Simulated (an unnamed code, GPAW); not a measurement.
# How BaCd2N2 (model structure) absorbs and reflects light

Aim: the dielectric function of BaCd2N2 (model structure), and the optical constants that follow from it. The cell was made here by substitution or stacking, whether or not such a phase is known. It was built so: All P replaced by N and Sr replaced by Ba in the P-3m1 structure of SrCd2P2. The cell is first relaxed with the unnamed code.

Main program and level: GPAW 26.7.0; DFT, PBE, plane-wave PAW (GPAW data sets), scalar-relativistic, RPA, optical limit.

### 1. The starting structure

The structure is trigonal, space group P-3m1 (No. 164). Conventional cell: a = 4.067 Å, b = 4.067 Å, c = 6.821 Å, α = 90.00°, β = 90.00°, γ = 120.00°. Nearest to Ba lie 6 N at 2.92 Å. Nearest to Cd lie 4 N at 2.47 to 2.60 Å. Nearest to N lie 4 Cd at 2.47 to 2.60 Å and 3 Ba at 2.92 Å. All P replaced by N and Sr replaced by Ba in the P-3m1 structure of SrCd2P2. Farther neighbours and most contacts between anions are not listed.

### 2. Relaxation

Spectra hang on bond lengths, so the cell is first brought to its minimum.

This step: DFT, PBE, plane-wave PAW, default files, scalar-relativistic, relaxation (unnamed code).

input.yaml reads:

```yaml
crystal:
  lattice:
    - [4.06680251, 0.0, 0.0]
    - [-2.03340125, 3.52195428, 0.0]
    - [0.0, 0.0, 6.8206018]
  atoms:
    - { symbol: Ba, position: [0.0, 0.0, 0.0] }
    - { symbol: Cd, position: [0.66666667, 0.33333333, 0.36512872] }
    - { symbol: Cd, position: [0.33333333, 0.66666667, 0.63487128] }
    - { symbol: "N", position: [0.33333333, 0.66666667, 0.25432521] }
    - { symbol: "N", position: [0.66666667, 0.33333333, 0.74567479] }
kpoints:
  mp_grid: { grid: [6, 6, 4] }
scf:
  occupations: { method: fermi_dirac, width: 0.05 }
hamiltonian:
  xc: pbe
output:
  forces: true
  stress: true
relax:
  f_tol: 0.02
  max_steps: 50
  cell: {}
```

On the command line:

```console
dft run input.yaml --threads 1 --pin off --max-ram 4096MiB --backend cpu --events-out ev --progress --plain --runs-dir out
```

Numbers of over 12 decimals in the logs are rounded to 6 here.

The log of the run:

```text
Engine: dft, aarch64-unknown-linux-gnu
Pseudopotentials: kind: paw
Pseudopotential: Ba, paw, valence charge 10, recommended cutoff 420 eV (normal), Ba.paw
Pseudopotential: Cd, paw, valence charge 20, recommended cutoff 420 eV (normal), Cd.paw
Pseudopotential: N, paw, valence charge 5, recommended cutoff 420 eV (normal), N.paw
Functional definition: PBE
  parameter kappa = 0.804
  parameter beta = 0.066725
  exchange = pbe_x(kappa = kappa, mu = beta*pi^2/3)
  correlation = pbe_c(beta = beta)
Crystal: 5 atoms, lattice volume = 97.692 Å³
Basis set: ecut = 420 eV, 1919 PW (Γ), exchange–correlation on 60×60×96 points (8 copies of the dense FFT grid, shifted against one another)
Bands: 36, of which v1, the nominal top of the filled ones, is band 30 counted from 1 (29 counted from 0)
Symmetry: 12 space group operations
Space group: P-3m1 (ITA 164), of the structure as read, at distance tolerance 4.6e-5 Å
k-points: 24 of 144
Non-local potential: Ba, projectors of the file, l = 0: 3, l = 1: 2, l = 2: 2, l = 3: 2
Non-local potential: Cd, projectors of the file, l = 0: 3, l = 1: 2, l = 2: 2, l = 3: 1
Non-local potential: N, projectors of the file, l = 0: 2, l = 1: 2, l = 2: 1
PAW form: soft (Blöchl's): semilocal exchange-correlation on the pseudo side does not see the compensation charge
PAW one-centre angular grid: Ba, 194 points (default); XC on 64 Gauss nodes
PAW one-centre angular grid: Cd, 590 points (default); XC on 64 Gauss nodes
PAW one-centre angular grid: N, 110 points (default); XC on 64 Gauss nodes
Initial density: superposition of atomic densities (neutral atoms: chi_scale 0, normalization atom), corrected by the library's trained network
Initial wavefunctions: pseudopotential atomic-orbital guess
Functional: x = pbe(κ = 0.804, μ = 0.219515), c = pbe(β = 0.066725)
SCF iter   1: F=—  HF=-23225.843168 eV  |F-HF|=—  |Δ(HF+E_count)|=         —  Δρ=1.70e-3  dr2=1.17e-2  ethr=1.77e-3  ⟨swp⟩=7.1  Hψ=3601  notcnv=0
preconditioner: auto → Resta (q_TF=auto, 2.515 Å⁻¹)  ε∞=6.0  [insulator: Δε(μ)=0.616 eV  Ē_g=10.935 eV  σ=0.050 eV  W_gap=0.70  n_scr=22 (ndim 8)  ℏωp=24.3 eV  f_vac=0.021  D(μ)=0.23/eV (n_scr^D=0)  ε∞_Penn≈6.0]
SCF iter   2: F=—  HF=-23225.842069 eV  |F-HF|=—  |Δ(HF+E_count)|=   1.10e-3  Δρ=8.98e-4  dr2=1.48e-3  ethr=1.95e-5  ⟨swp⟩=2.3  Hψ=1760  notcnv=0  defer=9
SCF iter   3: F=—  HF=-23225.842139 eV  |F-HF|=—  |Δ(HF+E_count)|=   6.91e-5  Δρ=5.43e-4  dr2=4.10e-4  ethr=2.47e-6  ⟨swp⟩=2.0  Hψ=1030  notcnv=0  defer=9
SCF iter   4: F=—  HF=-23225.842111 eV  |F-HF|=—  |Δ(HF+E_count)|=   2.79e-5  Δρ=1.91e-4  dr2=8.01e-5  ethr=6.84e-7  ⟨swp⟩=2.0  Hψ=1297  notcnv=0  defer=9
SCF iter   5: F=—  HF=-23225.842158 eV  |F-HF|=—  |Δ(HF+E_count)|=   4.74e-5  Δρ=7.62e-5  dr2=8.51e-6  ethr=1.33e-7  ⟨swp⟩=2.0  Hψ=1312  notcnv=0  defer=9
SCF iter   6: F=—  HF=-23225.842166 eV  |F-HF|=—  |Δ(HF+E_count)|=   7.92e-6  Δρ=3.57e-5  dr2=1.59e-6  ethr=1.42e-8  ⟨swp⟩=2.0  Hψ=1328  notcnv=0  defer=9
SCF iter   7: F=—  HF=-23225.842166 eV  |F-HF|=—  |Δ(HF+E_count)|=   2.10e-7  Δρ=1.05e-5  dr2=1.73e-7  ethr=2.65e-9  ⟨swp⟩=2.0  Hψ=1381  notcnv=0  defer=9
SCF iter   8: F=-23225.842166 eV  HF=-23225.842166 eV  |F-HF|=3.23e-9  |Δ(HF+E_count)|=   5.72e-8  Δρ=2.42e-6  dr2=1.12e-8  ethr=1.67e-10  ⟨swp⟩=4.7  Hψ=3197  notcnv=0
SCF 1 converged in 8 iterations: F = -23225.842166 eV  dr2 = 1.12e-8
  greatest PAW one-centre occupation: 1.000 electrons in one spin orbital (limit 2), on the Cd atom at site 2 (counted from 0), in its partial waves of l = 0
relax step   1: F+E_penalty+E_count = -23225.84216622 eV  Δ(F+E_penalty+E_count) = +0.000e0 eV  max|allowed force component| = 3.111e-1 eV/Å  Δτ_max = 0.0000 Å  P = -4.475 GPa  Ω = 97.692 Å³  (8 SCF iters, dr2 threshold 1.00e-7 eV, accepted)
Crystal: 5 atoms, lattice volume = 88.289 Å³
Basis set: ecut = 420 eV, 1751 PW (Γ), exchange–correlation on 60×60×96 points (8 copies of the dense FFT grid, shifted against one another)
Initial density: handed on by an earlier stage of this run
Initial wavefunctions: those handed on with the density
iter 1 solved again at ethr=4.64e-4 eV; its pass at ethr=3.10e-3 eV (dr2=2.78e-1 eV) is discarded
SCF iter   1: F=—  HF=-23225.961781 eV  |F-HF|=—  |Δ(HF+E_count)|=         —  Δρ=1.36e-2  dr2=2.79e-1  ethr=4.64e-4  ⟨swp⟩=1.7  Hψ=5265  notcnv=0
preconditioner: auto → Resta (q_TF=auto, 2.558 Å⁻¹)  ε∞=6.2  [insulator: Δε(μ)=0.794 eV  Ē_g=11.219 eV  σ=0.050 eV  W_gap=0.51  n_scr=22 (ndim 8)  ℏωp=25.6 eV  f_vac=0.003  D(μ)=0.19/eV (n_scr^D=0)  ε∞_Penn≈6.2]
SCF iter   2: F=—  HF=-23225.908677 eV  |F-HF|=—  |Δ(HF+E_count)|=   5.31e-2  Δρ=5.20e-3  dr2=4.99e-2  ethr=4.64e-4  ⟨swp⟩=2.0  Hψ=1531  notcnv=0
SCF iter   3: F=—  HF=-23225.897373 eV  |F-HF|=—  |Δ(HF+E_count)|=   1.13e-2  Δρ=9.64e-4  dr2=1.32e-3  ethr=8.32e-5  ⟨swp⟩=2.2  Hψ=1518  notcnv=0  defer=33
SCF iter   4: F=—  HF=-23225.897285 eV  |F-HF|=—  |Δ(HF+E_count)|=   8.79e-5  Δρ=3.40e-4  dr2=1.41e-4  ethr=2.20e-6  ⟨swp⟩=2.1  Hψ=1551  notcnv=0  defer=33
SCF iter   5: F=—  HF=-23225.897332 eV  |F-HF|=—  |Δ(HF+E_count)|=   4.69e-5  Δρ=1.37e-4  dr2=2.10e-5  ethr=2.36e-7  ⟨swp⟩=2.0  Hψ=1433  notcnv=0  defer=33
SCF iter   6: F=—  HF=-23225.897344 eV  |F-HF|=—  |Δ(HF+E_count)|=   1.17e-5  Δρ=3.13e-5  dr2=1.17e-6  ethr=3.50e-8  ⟨swp⟩=2.0  Hψ=1515  notcnv=0  defer=33
SCF iter   7: F=-23225.897345 eV  HF=-23225.897345 eV  |F-HF|=3.43e-8  |Δ(HF+E_count)|=   8.17e-7  Δρ=8.95e-6  dr2=5.61e-8  ethr=8.33e-10  ⟨swp⟩=6.0  Hψ=3434  notcnv=0
SCF 2 converged in 7 iterations: F = -23225.897345 eV  dr2 = 5.61e-8
relax step   2: F+E_penalty+E_count = -23225.89734482 eV  Δ(F+E_penalty+E_count) = -5.518e-2 eV  max|allowed force component| = 7.012e-1 eV/Å  Δτ_max = 0.0768 Å  P = +3.937 GPa  Ω = 88.289 Å³  energy of the carried Pulay correction = +1.313e-2 eV  (7 SCF iters, dr2 threshold 5.00e-7 eV, accepted)
Crystal: 5 atoms, lattice volume = 92.588 Å³
Basis set: ecut = 420 eV, 1823 PW (Γ), exchange–correlation on 60×60×96 points (8 copies of the dense FFT grid, shifted against one another)
iter 1 solved again at ethr=8.82e-5 eV; its pass at ethr=3.10e-3 eV (dr2=5.29e-2 eV) is discarded
SCF iter   1: F=—  HF=-23225.986727 eV  |F-HF|=—  |Δ(HF+E_count)|=         —  Δρ=6.04e-3  dr2=5.31e-2  ethr=8.82e-5  ⟨swp⟩=1.9  Hψ=4974  notcnv=0
preconditioner: auto → Resta (q_TF=auto, 2.538 Å⁻¹)  ε∞=6.0  [insulator: Δε(μ)=0.675 eV  Ē_g=11.185 eV  σ=0.050 eV  W_gap=0.67  n_scr=22 (ndim 8)  ℏωp=25.0 eV  f_vac=0.016  D(μ)=0.21/eV (n_scr^D=0)  ε∞_Penn≈6.0]
SCF iter   2: F=—  HF=-23225.976570 eV  |F-HF|=—  |Δ(HF+E_count)|=   1.02e-2  Δρ=2.63e-3  dr2=8.23e-3  ethr=8.82e-5  ⟨swp⟩=2.0  Hψ=1319  notcnv=0
SCF iter   3: F=—  HF=-23225.974961 eV  |F-HF|=—  |Δ(HF+E_count)|=   1.61e-3  Δρ=1.15e-3  dr2=1.95e-3  ethr=1.37e-5  ⟨swp⟩=2.0  Hψ=1508  notcnv=0
SCF iter   4: F=—  HF=-23225.974593 eV  |F-HF|=—  |Δ(HF+E_count)|=   3.68e-4  Δρ=2.51e-4  dr2=7.46e-5  ethr=3.25e-6  ⟨swp⟩=2.0  Hψ=1195  notcnv=0
SCF iter   5: F=—  HF=-23225.974611 eV  |F-HF|=—  |Δ(HF+E_count)|=   1.84e-5  Δρ=1.03e-4  dr2=1.43e-5  ethr=1.24e-7  ⟨swp⟩=2.2  Hψ=1597  notcnv=0
SCF iter   6: F=—  HF=-23225.974619 eV  |F-HF|=—  |Δ(HF+E_count)|=   7.32e-6  Δρ=3.79e-5  dr2=1.35e-6  ethr=2.38e-8  ⟨swp⟩=2.0  Hψ=1465  notcnv=0
SCF iter   7: F=-23225.974620 eV  HF=-23225.974620 eV  |F-HF|=8.54e-8  |Δ(HF+E_count)|=   1.06e-6  Δρ=8.06e-6  dr2=8.15e-8  ethr=8.33e-10  ⟨swp⟩=5.8  Hψ=3380  notcnv=0
SCF 3 converged in 7 iterations: F = -23225.974620 eV  dr2 = 8.15e-8
relax step   3: F+E_penalty+E_count = -23225.97461969 eV  Δ(F+E_penalty+E_count) = -7.727e-2 eV  max|allowed force component| = 8.527e-2 eV/Å  Δτ_max = 0.0569 Å  P = -0.592 GPa  Ω = 92.588 Å³  energy of the carried Pulay correction = +6.965e-3 eV  (7 SCF iters, dr2 threshold 5.00e-7 eV, accepted)
[...]
relax step   4: F+E_penalty+E_count = -23225.98026571 eV  Δ(F+E_penalty+E_count) = -5.646e-3 eV  max|allowed force component| = 4.980e-2 eV/Å  Δτ_max = 0.0106 Å  P = -0.026 GPa  Ω = 91.917 Å³  energy of the carried Pulay correction = +7.908e-3 eV  (6 SCF iters, dr2 threshold 5.00e-7 eV, accepted)
[...]
relax step   5: F+E_penalty+E_count = -23225.98103940 eV  Δ(F+E_penalty+E_count) = -7.737e-4 eV  max|allowed force component| = 2.596e-2 eV/Å  Δτ_max = 0.0094 Å  P = -0.090 GPa  Ω = 91.911 Å³  energy of the carried Pulay correction = +7.917e-3 eV  (5 SCF iters, dr2 threshold 1.55e-7 eV, accepted)
[...]
relax step   6: F+E_penalty+E_count = -23225.98139651 eV  Δ(F+E_penalty+E_count) = -3.571e-4 eV  max|allowed force component| = 2.237e-2 eV/Å  Δτ_max = 0.0057 Å  P = +0.159 GPa  Ω = 91.600 Å³  energy of the carried Pulay correction = +8.356e-3 eV  (6 SCF iters, dr2 threshold 1.47e-7 eV, rejected (line search))
[...]
relax step   7: F+E_penalty+E_count = -23225.98140260 eV  Δ(F+E_penalty+E_count) = -3.632e-4 eV  max|allowed force component| = 1.792e-3 eV/Å  Δτ_max = 0.0027 Å  P = -0.004 GPa  Ω = 91.808 Å³  energy of the carried Pulay correction = +8.062e-3 eV  (8 SCF iters, accepted)
[...]
relax step   8: F+E_penalty+E_count = -23225.97569723 eV  Δ(F+E_penalty+E_count) = +5.705e-3 eV  max|allowed force component| = 2.174e-3 eV/Å  Δτ_max = 0.0000 Å  P = -0.084 GPa  Ω = 91.808 Å³  stress off target by 1.04e-1 GPa  SCF on the basis re-selected at this cell (its energy is not comparable with the rows above)  (6 SCF iters)
[...]
relax step   9: F+E_penalty+E_count = -23225.97587089 eV  Δ(F+E_penalty+E_count) = -1.737e-4 eV  max|allowed force component| = 8.713e-4 eV/Å  Δτ_max = 0.0008 Å  P = -0.002 GPa  Ω = 91.712 Å³  energy of the carried Pulay correction = +1.356e-4 eV  (5 SCF iters, dr2 threshold 2.71e-8 eV, accepted)
iter 1 solved again at ethr=8.22e-7 eV; its pass at ethr=3.10e-3 eV (dr2=4.93e-4 eV) is discarded
SCF iter   1: F=—  HF=-23225.975717 eV  |F-HF|=—  |Δ(HF+E_count)|=         —  Δρ=6.22e-6  dr2=8.36e-9  ethr=8.22e-7  ⟨swp⟩=3.6  Hψ=5804  notcnv=0
eigensolver tolerance schedule: the retry pair's looser diagonalisation over-reported the residual by 59004.60 of it (diagonalisation noise at an unbounded share of the residual, at the tolerance the schedule requests for it); recorded, not acted on — ethr = c·dr2/N_el stays at c = 1.0e-1
preconditioner: auto → Resta (q_TF=auto, 2.542 Å⁻¹)  ε∞=6.1  [insulator: Δε(μ)=0.715 eV  Ē_g=11.146 eV  σ=0.050 eV  W_gap=0.68  n_scr=22 (ndim 8)  ℏωp=25.1 eV  f_vac=0.012  D(μ)=0.22/eV (n_scr^D=0)  ε∞_Penn≈6.1]
SCF iter   2: F=—  HF=-23225.975728 eV  |F-HF|=—  |Δ(HF+E_count)|=   1.16e-5  Δρ=3.02e-6  dr2=2.60e-9  ethr=1.39e-11  ⟨swp⟩=4.2  Hψ=2672  notcnv=0
SCF iter   3: F=—  HF=-23225.975728 eV  |F-HF|=—  |Δ(HF+E_count)|=   5.29e-9  Δρ=9.60e-7  dr2=5.35e-10  ethr=4.33e-12  ⟨swp⟩=2.0  Hψ=1401  notcnv=0
SCF iter   4: F=—  HF=-23225.975728 eV  |F-HF|=—  |Δ(HF+E_count)|=  6.66e-10  Δρ=2.21e-7  dr2=6.84e-11  ethr=1.00e-12  ⟨swp⟩=2.0  Hψ=1474  notcnv=0
SCF iter   5: F=-23225.975728 eV  HF=-23225.975728 eV  |F-HF|=2.55e-11  |Δ(HF+E_count)|=  5.46e-11  Δρ=2.15e-7  dr2=4.47e-11  ethr=1.00e-12  ⟨swp⟩=4.6  Hψ=3188  notcnv=0
SCF 10 converged in 5 iterations: F = -23225.975728 eV  dr2 = 4.47e-11
relax step  10: F+E_penalty+E_count = -23225.97572818 eV  Δ(F+E_penalty+E_count) = +1.427e-4 eV  max|allowed force component| = 8.492e-4 eV/Å  Δτ_max = 0.0000 Å  P = -0.003 GPa  Ω = 91.712 Å³  stress off target by 4.24e-3 GPa  SCF on the basis re-selected at this cell (its energy is not comparable with the rows above)  (5 SCF iters)
basis re-selected at this cell: Δ(F+E_penalty+E_count) = +1.427e-4 eV, ΔP = -0.001 GPa vs the last step (what re-selecting the basis moved, of the pressure what is left beyond the Pulay correction that the steps carried, after the strain that the cell walked since its last selection, with what the two solves' SCF thresholds leave and, on support functions, any second-order correction that the steps lacked; it is no m [...]
SCF converged after 5 iterations
Free energy (F): -23225.975728 eV
Harris-Foulkes:  -23225.975728 eV  (|F-HF|=2.55e-11)
Internal energy: -23225.973665 eV  (E = F + TS)
E sigma→0 (E₀):  -23225.974696 eV
Entropy (-TS):   -0.002063 eV (-0.413 meV/atom)
Fermi energy:    11.455968 eV
--- Per-component energies (eV) ---
  E_band       = -822.987898
  E_kinetic    = 1431.722618
  E_local      = -8202.695844  (includes V_loc(G=0)·N_el)
  E_nonlocal   = 215.668306
  E_hartree    = 3807.818598
  E_xc         = -641.896167
  E_vxc        = -731.956002  (∫ρ·V_xc dr)
  E_paw        = -13644.712834  (= ΣΔE_a)
  E_vpaw       = -1151.364477  (= ΣTr[D̂ρ^β])
  E_aug_tail   = 0.000202  (compensation charges beyond the density's cutoff)
  E_ewald      = -6191.878543
  E_smearing   = -0.002063  (= −TS)
  E_closure    = 0.000000  (closes the sum)
  Σ components = -23225.975728   (vs F -23225.975728, Δ=0.00e0)
--- Forces (eV/Å), atoms counted from 1 ---
  atom   1  Ba     0.00000000    -0.00000000     0.00000000
  atom   2  Cd    -0.00000000    -0.00000000     0.00084919
  atom   3  Cd     0.00000000     0.00000000    -0.00084919
  atom   4  N      0.00000000     0.00000000    -0.00036227
  atom   5  N     -0.00000000    -0.00000000     0.00036227
  max |Σ_I F_I| component: 1.85e-17 eV/Å
--- Stress (GPa, compression-positive) ---
       -0.003027      -0.000000      -0.000000
       -0.000000      -0.003027      -0.000000
       -0.000000      -0.000000      -0.004242
  P = ⅓ Tr σ = -0.0034 GPa (-0.034 kbar)
--- Relaxed structure (8 steps of the walk, 7 accepted, 2 SCFs on fresh bases) ---
  F+E_penalty+E_count = -23225.97572818 eV   max|allowed force component| = 8.492e-4 eV/Å   (the final SCF, on the basis selected at the relaxed cell)
  cell:  # Å, volume = 91.7120 Å³
    - [3.917850, -2.781020112254389e-9, 0]
    - [-1.958925, 3.392958, 0]
    - [0, 0, 6.899215]
  atoms:
    - { symbol: Ba, position: [0, 0, -4.0852694014298653e-19] }
    - { symbol: Cd, position: [0.666667, 0.333333, 0.365608] }
    - { symbol: Cd, position: [0.333333, 0.666667, 0.634392] }
    - { symbol: N, position: [0.333333, 0.666667, 0.260168] }
    - { symbol: N, position: [0.666667, 0.333333, 0.739832] }
```

Wall time 36 s (1 thread of Arm Neoverse V2, shared host); peak memory 0.4 GiB.

The steps of the relaxation:

```tsv
step	energy less that of the first step (eV)	largest force component (eV/Å)	pressure (GPa)	volume (Å³)
1	0.0000	0.3111	-4.48	97.69
2	-0.0552	0.7012	3.94	88.29
3	-0.1325	0.0853	-0.59	92.59
4	-0.1381	0.0498	-0.03	91.92
5	-0.1389	0.0260	-0.09	91.91
6	-0.1392	0.0224	0.16	91.60
7	-0.1392	0.0018	0.00	91.81
8*	-0.1335	0.0022	-0.08	91.81
9	-0.1337	0.0009	0.00	91.71
10*	-0.1336	0.0008	0.00	91.71
```

Relaxation steps marked * repeat the geometry before them on a plane-wave basis chosen anew for their cell, so energy and pressure can jump there. Relaxation step 6 was tried and not accepted.

Forces are held to the 12 operations that the run works with; a distortion that breaks them can't arise in this run.

```tsv
conventional cell, symmetrised	before	after	change
a (Å)	4.067	3.918	-3.7 %
b (Å)	4.067	3.918	-3.7 %
c (Å)	6.821	6.899	+1.2 %
volume (Å³/atom)	19.54	18.34	-6.1 %
```

The atoms that moved most (Å, as changes of fractional coordinates times the final cell):

```tsv
atom	dx	dy	dz	length
N5	0.000	0.000	-0.040	0.040
N4	0.000	0.000	0.040	0.040
```

Final coordinates:

```xyz
5
Lattice="3.9179 0.0000 0.0000 -1.9589 3.3930 0.0000 0.0000 0.0000 6.8992" Properties=species:S:1:pos:R:3 pbc="T T T"
Ba    0.0000    0.0000    0.0000
Cd    1.9589    1.1310    2.5224
Cd    0.0000    2.2620    4.3768
N     0.0000    2.2620    1.7950
N     1.9589    1.1310    5.1043
```

The relaxation ends with a largest force component of 8.5e-4 eV/Å and a pressure of 0.00 GPa.

(Continued in part 2 of 2.)

[Machine, clock and banner lines and Python warnings are left out of the logs.]

[Logs are printed without paths, hosts, clocks, repeated set-up lines and the standing remarks that a program may print on its own settings, such as how far it seeks lower states.]

[Hosts, paths, dates, database ids (printed as entryN), source tags and the programs' standing remarks are cut or masked in the printed files.]
